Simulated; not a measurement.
## LiZnF3 (model cell, started as cubic perovskite with Zn in the octahedra): from the cell to its phonons

It takes space group Pm-3m (No. 221, cubic). Conventional cell: a = 3.968 Å, b = 3.968 Å, c = 3.968 Å, α = 90.00°, β = 90.00°, γ = 90.00°. Li has 12 F at 2.81 Å nearest. Zn has 6 F at 1.98 Å nearest. Nearest to F lie 2 Zn at 1.98 Å. Farther neighbours and most contacts between anions are not listed.

```xyz
5
Lattice="3.9677 0.0000 0.0000 0.0000 3.9677 0.0000 0.0000 0.0000 3.9677" Properties=species:S:1:pos:R:3 pbc="T T T"
Li    0.0000    0.0000    0.0000
Zn    1.9839    1.9839    1.9839
F     1.9839    1.9839    0.0000
F     1.9839    0.0000    1.9839
F     0.0000    1.9839    1.9839
```

| Quantity | Value |
| --- | --- |
| method | DFT PBEsol, scalar-relativistic, plane waves, PAW; PAW set soft_1 |
| program | unnamed code |
| settings of one run | cutoff 420 eV, 8×8×8 k-mesh, 4×4×4 q-mesh, fixed occupations, PAW set soft 1 |
| cost | 2 runs, 7 min in all on 4 threads of Intel Xeon Platinum 8375C at 2.90GHz (Ice Lake), shared host (the runs of this entry) |
| notes | The structure was built from a prototype and need not be the compound’s stable phase. The program’s warnings: vibrations at or below zero. The PAW files were made for PBE and serve the other functionals too. The starting cell was built on a prototype and not taken from a measurement, so the phase need not exist. With the macroscopic field of the longitudinal modes the top of the zone-centre spectrum lies at 571 cm⁻¹, against 489 cm⁻¹ without it. These are harmonic frequencies at zero temperature: anharmonic shifts, linewidths and thermal expansion are left out. |
| space group (within 0.01 Å) | Pm-3m |
| volume per atom | 12.5 Å³ |
| gap on the k-mesh | 3.08 eV |
| highest optical mode at the zone centre (no LO-TO term) | 489 cm⁻¹ |
| top of the zone-centre spectrum with the field | 571 cm⁻¹ |
| lowest optical zone-centre mode | -231 cm⁻¹ |
| mean high-frequency dielectric constant | 2.29 |
| largest Born charge (third of the trace) | 2.21 e |
| lowest mode on the q mesh (acoustic modes at Γ apart) | -231 cm⁻¹ |
| highest frequency on the path or at a solved wavevector | 579 cm⁻¹ |
| imaginary modes on the 4×4×4 q mesh | yes |

Modes are clearly imaginary (beyond 10i cm⁻¹) at 10 of the 10 irreducible wavevectors, most at Γ (231.1i cm⁻¹), so this structure is not a minimum of the energy. Without the field, the optical modes at Γ span -231 to 489 cm⁻¹ (negative means imaginary).

[Logs are printed without paths, hosts, clocks, repeated set-up lines and the standing remarks that a program may print on its own settings, such as how far it seeks lower states.]

[Hosts, paths, dates, database ids (printed as entryN), source tags and the programs' standing remarks are cut or masked in the printed files.]
